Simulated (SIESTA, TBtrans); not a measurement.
# 1 layer of Ta in Cu(111), on the host's in-plane sites (partly relaxed at zero bias, lead layers held): electron transport, first of a series, part 3 of 4

How does the conductance change along a series of junctions, the first being 1 layer of Ta in Cu(111), on the host's in-plane sites (partly relaxed at zero bias, lead layers held)? The current runs along the third cell vector; the first and last atoms are layers of the leads.

SIESTA 5.4.2 and TBtrans 5.4.2; PBE, numerical atomic orbitals (DZP), PseudoDojo norm-conserving files converted to PSML; Green functions with half-infinite leads (the session's first sound run).

So far, transmission at the Fermi level: step 5 (transmission at zero bias, 15 atoms, case layers 1) 0.402. Also open channels of the lead: step 5 0.802.

In doubt: a PseudoDojo file used here is known to give poor structures and forces, which bears on pressures, cells, forces and phonons.

## Step 6: Self-consistent junction, 0 V, case layers 2

This step: PBE, numerical atomic orbitals (DZP), PseudoDojo norm-conserving files converted to PSML; periodic run of the junction (SIESTA 5.4.2).

System of this step: 2 layers of Ta in Cu(111), on the host's in-plane sites as built, then partly relaxed. The cell holds 15 atoms: 13 Cu and 2 Ta. Its edges and angles: a = 2.574 Å, b = 2.574 Å, c = 33.699 Å, α = 90.0°, β = 90.0°, γ = 60.0°. Regions: left electrode layer, 3 atoms (3 Cu); scattering region, 9 atoms (7 Cu and 2 Ta); right electrode layer, 3 atoms (3 Cu). The structure's axis is c.

Changed here: layers 2.

Contents of DEV.fdf:

```
SystemLabel DEV
NumberOfAtoms 15
NumberOfSpecies 2
%block ChemicalSpeciesLabel
  1 29 Cu
  2 73 Ta
%endblock ChemicalSpeciesLabel
LatticeConstant 1.0 Ang
%block LatticeVectors
  2.573869 0.000000 0.000000
  1.286934 2.229036 0.000000
  0.000000 0.000000 33.698601
%endblock LatticeVectors
AtomicCoordinatesFormat Ang
%block AtomicCoordinatesAndAtomicSpecies
  0.000000 0.000000 1.050777 1
  1.286934 0.743012 3.152332 1
  2.573869 1.486024 5.253887 1
  0.000010 0.000006 7.349420 1
  1.287334 0.743243 9.474342 1
  2.573483 1.485801 11.678945 1
  -0.000018 -0.000010 14.282111 2
  1.286941 0.743016 17.315859 2
  2.573510 1.485816 19.917949 1
  0.000006 0.000003 22.123311 1
  1.287293 0.743219 24.249341 1
  2.573487 1.485804 26.346272 1
  0.000000 0.000000 28.444714 1
  1.286934 0.743012 30.546269 1
  2.573869 1.486024 32.647824 1
%endblock AtomicCoordinatesAndAtomicSpecies
XC.Functional GGA
XC.Authors PBE
PAO.BasisSize DZP
PAO.EnergyShift 0.01 Ry
PAO.SplitNorm 0.15
Mesh.Cutoff 300 Ry
ElectronicTemperature 300 K
Spin non-polarized
MaxSCFIterations 200
SCF.MustConverge true
SCF.DM.Tolerance 0.0001
SCF.H.Tolerance 0.001 eV
SCF.Mixer.Method Pulay
SCF.Mixer.Weight 0.05
SCF.Mixer.History 10
WriteMullikenPop 1
%block kgrid.MonkhorstPack
  10 0 0 0.0
  0 10 0 0.0
  0 0 2 0.0
%endblock kgrid.MonkhorstPack
%block TS.Elecs
  Left
  Right
%endblock TS.Elecs
%block TS.Elec.Left
  HS ELEC.TSHS
  DM-init bulk
  chemical-potential Left
  semi-inf-direction -A3
  electrode-position 1
  bulk true
  Eta 0.0001 eV
  Out-of-core true
  tbt.Out-of-core false
%endblock TS.Elec.Left
%block TS.Elec.Right
  HS ELEC.TSHS
  DM-init bulk
  chemical-potential Right
  semi-inf-direction +A3
  electrode-position end -1
  bulk true
  Eta 0.0001 eV
  Out-of-core true
  tbt.Out-of-core false
%endblock TS.Elec.Right
%block TS.ChemPots
  Left
  Right
%endblock TS.ChemPots
%block TS.ChemPot.Left
  mu V/2
  contour.eq
    begin
      C-Left
      T-Left
    end
%endblock TS.ChemPot.Left
%block TS.Contour.C-Left
  part circle
  from -130.0 eV + V/2 to -10 kT + V/2
  points 40
  method g-legendre
%endblock TS.Contour.C-Left
%block TS.Contour.T-Left
  part tail
  from prev to inf
  points 10
  method g-fermi
%endblock TS.Contour.T-Left
%block TS.ChemPot.Right
  mu -V/2
  contour.eq
    begin
      C-Right
      T-Right
    end
%endblock TS.ChemPot.Right
%block TS.Contour.C-Right
  part circle
  from -130.0 eV - V/2 to -10 kT - V/2
  points 40
  method g-legendre
%endblock TS.Contour.C-Right
%block TS.Contour.T-Right
  part tail
  from prev to inf
  points 10
  method g-fermi
%endblock TS.Contour.T-Right
TS.Elecs.Neglect.Principal true
TS.Contours.Eq.Pole 2.5 eV
%block TS.Contours.nEq
  neq
%endblock TS.Contours.nEq
%block TS.Contour.nEq.neq
  part line
  from -|V|/2 - 5 kT to |V|/2 + 5 kT
  delta 0.02 eV
  method mid-rule
%endblock TS.Contour.nEq.neq
Diag.ParallelOverK true
SaveElectrostaticPotential true
DM.UseSaveDM true
SolutionMethod diagon
TS.HS.Save true
```

The run is started by

```sh
$ OMP_NUM_THREADS=1 mpirun -n 4 siesta DEV.fdf > s1.scf0.out
```

Log:

```text
[...]
initatomlists: Number of atoms, orbitals, and projectors:     15   285   298
siesta: k-grid: Number of k-points = 116
Attempting to read DM from file... Failed...
InitMesh: MESH = 24 x 24 x 360 = 207360
[...]
iscf     Eharris(eV)        E_KS(eV)     FreeEng(eV)     dDmax    Ef(eV) dHmax(eV)
[...]
scf:   30   -70597.184476   -70597.184478   -70597.196077  0.000078 -1.400856  0.004670
   scf:   31   -70597.184468   -70597.184473   -70597.196078  0.000093 -1.400874  0.002782
   scf:   32   -70597.184450   -70597.184462   -70597.196078  0.000147 -1.400817  0.001757
   scf:   33   -70597.184456   -70597.184459   -70597.196079  0.000039 -1.400777  0.000577
[...]
SCF Convergence by DM+H criterion
max |DM_out - DM_in|         :     0.0000385537
max |H_out - H_in|      (eV) :     0.0005772024
SCF cycle converged after 33 iterations
siesta:         Total =  -70597.184459
siesta:         Fermi =      -1.400777
Job completed
```

Elapsed: 92 s, on 4 MPI ranks of Arm Neoverse V2, shared host; peak memory 0.89 GiB.

Numbers from this step:

```
free energy  : -70597.1961 eV
Fermi energy : -1.401 eV
lead step    : -0.01639 eV
```

Counted from each run's Fermi level, the end layer's on-site energies lie 0.016 eV from those of the bulk electrode, a small step on average. The largest force on an atom between the electrode layers is 0.46 eV/Å.

## Step 7: T(E) at 0 V, 15 atoms, case layers 2

This step: PBE, numerical atomic orbitals (DZP), PseudoDojo norm-conserving files converted to PSML; Hamiltonian of the periodic cell between leads' self-energies (TBtrans 5.4.2).

Contents of TBT.fdf:

```
TS.Voltage 0 eV
TBT.HS DEV.TSHS
%block TBT.k
  20 0 0 0.0
  0 20 0 0.0
  0 0 1 0.0
%endblock TBT.k
%block TBT.Contour.line
  from -1.02 eV to 1.02 eV
  delta 0.04 eV
  method mid-rule
%endblock TBT.Contour.line
TBT.T.Bulk true
TBT.DOS.Gf true
TBT.T.Eig 0
TBT.Elecs.Eta 0.0001 eV
%include DEV.fdf
```

The run is started by

```sh
$ OMP_NUM_THREADS=1 mpirun -n 4 tbtrans TBT.fdf > s1.tbt0.out
```

Log:

```text
[set-up: chosen lines alone; mixer, timer, moment and ruler lines and repeats of a warning are left out throughout]
                           *  WELCOME TO TBtrans  *
reinit: Reading from file TBT.fdf
reinit: System Label: DEV
tbt: Number of transport k-points = 202
tbt: Electronic temperature (reference)             =  300.0000 K
tbt: No applied bias
tbt:           >> Electrodes <<
tbt: >> Left
tbt:   Chemical shift                               =    0.000000 eV
tbt:   Electronic temperature                       =  300.000000 K
[...]
tbt:   Electronic temperature                       =  300.000000 K
tbt:   Electrode self-energy imaginary Eta          =  0.1000E-03 eV
ts:              >> TBtrans contour <<
 Left principal cell is perfect!
 Right principal cell is perfect!
Region (9): [A]-device
  [ 4 -- 12 ]
  [ 1 -- 3 ]
  [ 4 -- 6 ]
  [ 13 -- 15 ]
  [ 10 -- 12 ]
Region (4): [TRI] device region
tbt: [memory] sum of electrode and sparse: 5.323 MB
tbt: Estimated file size of DEV.TBT.nc: 11.330 MB
[...]
Currents (ensure entire Fermi function window):
Left -> Right, V [V] / I [A]:  0.00000     V /  0.00000     A
Left -> Right, V [V] / P [W]:  0.00000     V /  0.00000     W
```

Elapsed: 53 s, on 4 MPI ranks; peak memory 0.19 GiB.

One spin. The transmission by energy, zero at the Fermi level:

energy (eV), transmission and a bar from the least value:
```
   -1.000      0.216 
   -0.920      0.245 ###
   -0.800      0.254 ####
   -0.720      0.255 ####
   -0.600      0.289 ########
   -0.520      0.323 ###########
   -0.440      0.362 ###############
   -0.320      0.395 ###################
   -0.240      0.444 ########################
   -0.160      0.500 ##############################
   -0.040      0.441 ########################
    0.000      0.447 ########################
    0.040      0.440 ########################
    0.160      0.407 ####################
    0.240      0.402 ####################
    0.320      0.401 ####################
    0.440      0.417 #####################
    0.520      0.434 #######################
    0.600      0.431 #######################
    0.720      0.416 #####################
    0.800      0.428 ######################
    0.920      0.468 ###########################
    1.000      0.479 ############################
```

The conductance is 0.443 G0, 10 % over that of the case layers 1. Per area that is a resistance of 0.00167 Ω µm², or 0.750 fΩ m² once the contact resistance of the lead's 0.8022 channels (thermal mean) is taken off.

## Step 8: T(E) at 0 V, 15 atoms, case layers 3

System of this step: 3 layers of Ta in Cu(111), on the host's in-plane sites as built, then partly relaxed. The cell holds 15 atoms: 12 Cu and 3 Ta. Its edges and angles: a = 2.574 Å, b = 2.574 Å, c = 34.786 Å, α = 90.0°, β = 90.0°, γ = 60.0°. Regions: left electrode layer, 3 atoms (3 Cu); scattering region, 9 atoms (6 Cu and 3 Ta); right electrode layer, 3 atoms (3 Cu). The structure's axis is c.

Changed here: layers 3. The self-consistent run for this step, of the same form as before, is left out; it ended after 36 cycles.

TBT.fdf is that of step 7.

The run is started by

```sh
$ OMP_NUM_THREADS=1 mpirun -n 4 tbtrans TBT.fdf > s2.tbt0.out
```

Log:

```text
[set-up: chosen lines alone; mixer, timer, moment and ruler lines and repeats of a warning are left out throughout]
                           *  WELCOME TO TBtrans  *
reinit: Reading from file TBT.fdf
reinit: System Label: DEV
tbt: Number of transport k-points = 202
tbt: Electronic temperature (reference)             =  300.0000 K
tbt: No applied bias
tbt:           >> Electrodes <<
tbt: >> Left
tbt:   Chemical shift                               =    0.000000 eV
tbt:   Electronic temperature                       =  300.000000 K
[...]
tbt:   Electronic temperature                       =  300.000000 K
tbt:   Electrode self-energy imaginary Eta          =  0.1000E-03 eV
ts:              >> TBtrans contour <<
 Left principal cell is perfect!
 Right principal cell is perfect!
Region (9): [A]-device
  [ 4 -- 12 ]
  [ 1 -- 3 ]
  [ 4 -- 6 ]
  [ 13 -- 15 ]
  [ 10 -- 12 ]
Region (5): [TRI] device region
tbt: [memory] sum of electrode and sparse: 5.571 MB
tbt: Estimated file size of DEV.TBT.nc: 11.330 MB
[...]
Currents (ensure entire Fermi function window):
Left -> Right, V [V] / I [A]:  0.00000     V /  0.00000     A
Left -> Right, V [V] / P [W]:  0.00000     V /  0.00000     W
```

Run time: 52 s. Hardware: 4 MPI ranks; peak memory 0.21 GiB.

One spin. Table of transmission by energy, zero at the Fermi level:

energy (eV), transmission and a bar from the least value:
```
   -1.000      0.171 
   -0.920      0.200 ####
   -0.880      0.214 #####
   -0.800      0.235 ########
   -0.720      0.258 ###########
   -0.640      0.250 ##########
   -0.600      0.245 #########
   -0.520      0.230 #######
   -0.440      0.253 ##########
   -0.360      0.309 #################
   -0.320      0.326 ###################
   -0.240      0.327 ####################
   -0.160      0.386 ###########################
   -0.120      0.411 ##############################
   -0.040      0.360 ########################
    0.000      0.309 #################
    0.040      0.300 ################
    0.120      0.307 #################
    0.160      0.297 ################
    0.240      0.289 ###############
    0.320      0.313 ##################
    0.360      0.305 #################
    0.440      0.304 #################
    0.520      0.320 ###################
    0.600      0.368 #########################
    0.640      0.313 ##################
    0.720      0.293 ###############
    0.800      0.324 ###################
    0.880      0.364 ########################
    0.920      0.355 #######################
    1.000      0.400 #############################
```

The conductance is 0.325 G0, 19 % under that of the case layers 1. The layers next to the electrodes carry up to 4.8 times the density of states of their neighbours, as a mean over the energy window, which a clean join to the bulk electrodes would not give, so these densities of states aren't the junction's own. In two junctions of this kind that were run again with their own Hamiltonian in the electrode layers, the excess vanished and the conductance moved by 4 and 5 % (one of them with a smaller broadening too); single k-points can move more. Per area that is a resistance of 0.00228 Ω µm², or 1.35 fΩ m² once the contact resistance of the lead's 0.8022 channels (thermal mean) is taken off.

## Step 9: T(E) at 0 V, 18 atoms, case layers 4

System of this step: 4 layers of Ta in Cu(111), on the host's in-plane sites as built, then partly relaxed. The cell holds 18 atoms: 14 Cu and 4 Ta. Cell: a = 2.574 Å, b = 2.574 Å, c = 42.179 Å, α = 90.0°, β = 90.0°, γ = 60.0°. Regions: left electrode layer, 3 atoms (3 Cu); scattering region, 12 atoms (8 Cu and 4 Ta); right electrode layer, 3 atoms (3 Cu). The structure's axis is c.

Changed here: layers 4. The self-consistent run for this step, of the same form as before, is left out; it ended after 48 cycles.

TBT.fdf is that of step 8.

The run is started by

```sh
$ OMP_NUM_THREADS=1 mpirun -n 4 tbtrans TBT.fdf > s3.tbt0.out
```

Log:

```text
[set-up: chosen lines alone; mixer, timer, moment and ruler lines and repeats of a warning are left out throughout]
                           *  WELCOME TO TBtrans  *
reinit: Reading from file TBT.fdf
reinit: System Label: DEV
tbt: Number of transport k-points = 202
tbt: Electronic temperature (reference)             =  300.0000 K
tbt: No applied bias
tbt:           >> Electrodes <<
tbt: >> Left
tbt:   Chemical shift                               =    0.000000 eV
tbt:   Electronic temperature                       =  300.000000 K
[...]
tbt:   Electronic temperature                       =  300.000000 K
tbt:   Electrode self-energy imaginary Eta          =  0.1000E-03 eV
ts:              >> TBtrans contour <<
 Left principal cell is perfect!
 Right principal cell is perfect!
Region (12): [A]-device
  [ 4 -- 15 ]
  [ 1 -- 3 ]
  [ 4 -- 6 ]
  [ 16 -- 18 ]
  [ 13 -- 15 ]
Region (6): [TRI] device region
tbt: [memory] sum of electrode and sparse: 6.574 MB
tbt: Estimated file size of DEV.TBT.nc: 13.571 MB
[...]
Currents (ensure entire Fermi function window):
Left -> Right, V [V] / I [A]:  0.00000     V /  0.00000     A
Left -> Right, V [V] / P [W]:  0.00000     V /  0.00000     W
```

Wall time 55 s (4 MPI ranks); peak memory 0.22 GiB.

One spin. Table of transmission by energy, zero at the Fermi level:

| energy (eV) | transmission |
| --- | --- |
| -1.000 | 0.151 |
| -0.920 | 0.174 |
| -0.880 | 0.194 |
| -0.800 | 0.218 |
| -0.720 | 0.231 |
| -0.640 | 0.242 |
| -0.600 | 0.259 |
| -0.520 | 0.335 |
| -0.440 | 0.333 |
| -0.360 | 0.332 |
| -0.320 | 0.373 |
| -0.240 | 0.410 |
| -0.160 | 0.485 |
| -0.120 | 0.457 |
| -0.040 | 0.422 |
| 0.000 | 0.425 |
| 0.040 | 0.363 |
| 0.120 | 0.372 |
| 0.160 | 0.367 |
| 0.240 | 0.354 |
| 0.320 | 0.358 |
| 0.360 | 0.361 |
| 0.440 | 0.376 |
| 0.520 | 0.414 |
| 0.600 | 0.415 |
| 0.640 | 0.409 |
| 0.720 | 0.436 |
| 0.800 | 0.445 |
| 0.880 | 0.475 |
| 0.920 | 0.492 |
| 1.000 | 0.548 |

The conductance is 0.405 G0, 0.77 % over that of the case layers 1. Per area that is a resistance of 0.00183 Ω µm², or 0.905 fΩ m² once the contact resistance of the lead's 0.8022 channels (thermal mean) is taken off.

## Step 10: T(E) at 0 V, 18 atoms, case layers 6

System of this step: 6 layers of Ta in Cu(111), on the host's in-plane sites as built, then partly relaxed. The cell holds 18 atoms: 12 Cu and 6 Ta. Cell: a = 2.574 Å, b = 2.574 Å, c = 44.354 Å, α = 90.0°, β = 90.0°, γ = 60.0°. Regions: left electrode layer, 3 atoms (3 Cu); scattering region, 12 atoms (6 Cu and 6 Ta); right electrode layer, 3 atoms (3 Cu). The structure's axis is c.

Changed here: layers 6. The self-consistent run for this step, of the same form as before, is left out; it ended after 65 cycles.

TBT.fdf is that of step 9.

The run is started by

```sh
$ OMP_NUM_THREADS=1 mpirun -n 4 tbtrans TBT.fdf > s4.tbt0.out
```

Log:

```text
[set-up: chosen lines alone; mixer, timer, moment and ruler lines and repeats of a warning are left out throughout]
                           *  WELCOME TO TBtrans  *
reinit: Reading from file TBT.fdf
reinit: System Label: DEV
tbt: Number of transport k-points = 202
tbt: Electronic temperature (reference)             =  300.0000 K
tbt: No applied bias
tbt:           >> Electrodes <<
tbt: >> Left
tbt:   Chemical shift                               =    0.000000 eV
tbt:   Electronic temperature                       =  300.000000 K
[...]
tbt:   Electronic temperature                       =  300.000000 K
tbt:   Electrode self-energy imaginary Eta          =  0.1000E-03 eV
ts:              >> TBtrans contour <<
 Left principal cell is perfect!
 Right principal cell is perfect!
Region (12): [A]-device
  [ 4 -- 15 ]
  [ 1 -- 3 ]
  [ 4 -- 6 ]
  [ 16 -- 18 ]
  [ 13 -- 15 ]
Region (6): [TRI] device region
tbt: [memory] sum of electrode and sparse: 6.883 MB
tbt: Estimated file size of DEV.TBT.nc: 13.571 MB
[...]
Currents (ensure entire Fermi function window):
Left -> Right, V [V] / I [A]:  0.00000     V /  0.00000     A
Left -> Right, V [V] / P [W]:  0.00000     V /  0.00000     W
```

Elapsed: 55 s, on 4 MPI ranks; peak memory 0.23 GiB.

One spin. The transmission by energy, zero at the Fermi level:

| energy (eV) | transmission |
| --- | --- |
| -1.000 | 0.153 |
| -0.960 | 0.159 |
| -0.880 | 0.207 |
| -0.840 | 0.204 |
| -0.800 | 0.262 |
| -0.720 | 0.257 |
| -0.680 | 0.258 |
| -0.640 | 0.270 |
| -0.560 | 0.264 |
| -0.520 | 0.292 |
| -0.440 | 0.330 |
| -0.400 | 0.342 |
| -0.360 | 0.349 |
| -0.280 | 0.349 |
| -0.240 | 0.373 |
| -0.200 | 0.418 |
| -0.160 | 0.454 |
| -0.120 | 0.404 |
| -0.080 | 0.383 |
| -0.040 | 0.350 |
| 0.000 | 0.391 |
| 0.040 | 0.361 |
| 0.080 | 0.377 |
| 0.120 | 0.382 |
| 0.200 | 0.397 |
| 0.240 | 0.370 |
| 0.280 | 0.368 |
| 0.360 | 0.363 |
| 0.400 | 0.366 |
| 0.440 | 0.393 |
| 0.520 | 0.406 |
| 0.560 | 0.422 |
| 0.600 | 0.467 |
| 0.640 | 0.460 |
| 0.680 | 0.449 |
| 0.720 | 0.423 |
| 0.800 | 0.457 |
| 0.840 | 0.453 |
| 0.880 | 0.483 |
| 0.960 | 0.521 |
| 1.000 | 0.549 |

The conductance is 0.373 G0, 7.2 % under that of the case layers 1. Per area that is a resistance of 0.00198 Ω µm², or 1.06 fΩ m² once the contact resistance of the lead's 0.8022 channels (thermal mean) is taken off.

[end of part 3 of 4]

[Logs are printed without paths, hosts, clocks, repeated set-up lines and the standing remarks that a program may print on its own settings, such as how far it seeks lower states.]

[Hosts, paths, dates, database ids (printed as entryN), source tags and the programs' standing remarks are cut or masked in the printed files.]

[The hand estimate by Mott's formula is printed only where it lies within 25 % of the full integral.]
